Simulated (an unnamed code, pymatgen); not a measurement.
**What cell gives these lines?**

Radiation: neutrons of λ = 1.225 Å. One phase. It contains Ag, Ru and S. Its calculated density is 5.97 g/cm³.

Simulated with pymatgen: kinematic powder neutron diffraction, constant wavelength, bound coherent scattering lengths of natural elements, Lorentz factor 1/(sin² θ cos θ), nuclear scattering alone; isotropic B of 0.67 Å² (Ag), 0.64 Å² (Ru) and 0.65 Å² (S). Listed are lines of intensity 1 or more between 10° and 55°.

| 2θ (°) | I |
| --- | --- |
| 19.999 | 16.6 |
| 20.096 | 5.5 |
| 22.475 | 56.0 |
| 23.059 | 9.2 |
| 25.173 | 68.4 |
| 28.500 | 9.8 |
| 30.706 | 3.4 |
| 30.771 | 11.8 |
| 36.540 | 44.5 |
| 36.973 | 100.0 |
| 38.333 | 12.0 |
| 40.643 | 16.7 |
| 40.845 | 22.1 |
| 43.653 | 5.4 |
| 45.879 | 6.3 |
| 47.125 | 16.6 |
| 47.243 | 1.8 |
| 47.423 | 4.4 |
| 48.585 | 37.0 |
| 51.457 | 1.7 |
| 51.676 | 5.0 |
| 51.718 | 1.7 |
| 51.829 | 15.1 |
| 51.955 | 2.4 |
| 52.811 | 20.5 |

**Task.** Index the lines, give the cell and say what the absences tell of the space group.

The lines index on orthorhombic axes, where 1/d² = h²/a² + k²/b² + l²/c². Least squares over the listed lines gives 1/a² = 0.106487, 1/b² = 0.081139 and 1/c² = 0.020093 Å⁻².

| 2θ (°) | 1/d² obs | hkl | 1/d² calc |
| --- | --- | --- | --- |
| 19.999 | 0.08037 | 002 | 0.08037 |
| 20.096 | 0.08114 | 010 | 0.08114 |
| 22.475 | 0.10123 | 011 | 0.10123 |
| 23.059 | 0.10649 | 100 | 0.10649 |
| 25.173 | 0.12658 | 101 | 0.12658 |
| 28.500 | 0.16151 | 012 | 0.16151 |
| 30.706 | 0.18686 | 102 | 0.18686 |
| 30.771 | 0.18763 | 110 | 0.18763 |
| 36.540 | 0.26197 | 013 | 0.26197 |
| 36.973 | 0.26800 | 112 | 0.26800 |
| 38.333 | 0.28732 | 103 | 0.28732 |
| 40.643 | 0.32149 | 004 | 0.32148 |
| 40.845 | 0.32456 | 020 | 0.32456 |
| 43.653 | 0.36847 | 113 | 0.36846 |
| 45.879 | 0.40493 | 022 | 0.40493 |
| 47.125 | 0.42595 | 200 | 0.42595 |
| 47.243 | 0.42797 | 104 | 0.42797 |
| 47.423 | 0.43105 | 120 | 0.43104 |
| 48.585 | 0.45113 | 121 | 0.45114 |
| 51.457 | 0.50232 | 005 | 0.50232 |
| 51.676 | 0.50631 | 202 | 0.50632 |
| 51.718 | 0.50708 | 210 | 0.50709 |
| 51.829 | 0.50911 | 114 | 0.50911 |
| 51.955 | 0.51141 | 122 | 0.51141 |
| 52.811 | 0.52719 | 211 | 0.52718 |

Cell: a = 3.0644 Å, b = 3.5106 Å, c = 7.0547 Å; volume 75.9 Å³. The axes may be named in another order, which changes the symbols below.

In the true structure no condition holds for general hkl: the lattice is primitive. The space group sets no further condition on zones or rows. Absences alone leave P222, P2mm, Pm2m, Pmm2 and Pmmm; intensities must choose among them.

The cell's mass is ρV/1.6605 = 273 u, which 1 × AgRuS2 (273.07 u each) matches.

The pattern was computed from this structure, AgRuS₂, Pmmm (no. 47):

| site | atom | x | y | z |
| --- | --- | --- | --- | --- |
| 1h | Ag | 1/2 | 1/2 | 1/2 |
| 1a | Ru | 0 | 0 | 0 |
| 2r | S | 0 | 1/2 | 0.7889 |

A made-up structure: cell and coordinates come from a PBE relaxation of a made-up starting structure.

Wall times of the underlying runs (AgRuS2), all on 4 threads of AMD EPYC 9R45 (Zen 5), shared host:

| program | run | level | atoms | k-mesh | cutoff | wall time |
| --- | --- | --- | --- | --- | --- | --- |
| pymatgen | neutron powder pattern | – | – | – | – | 0.77 s |
| unnamed code | cell relaxation | PBE | 4 | 8×7×4 | 420 eV | 6.2 s |

[A formula made up here can match a known compound.]
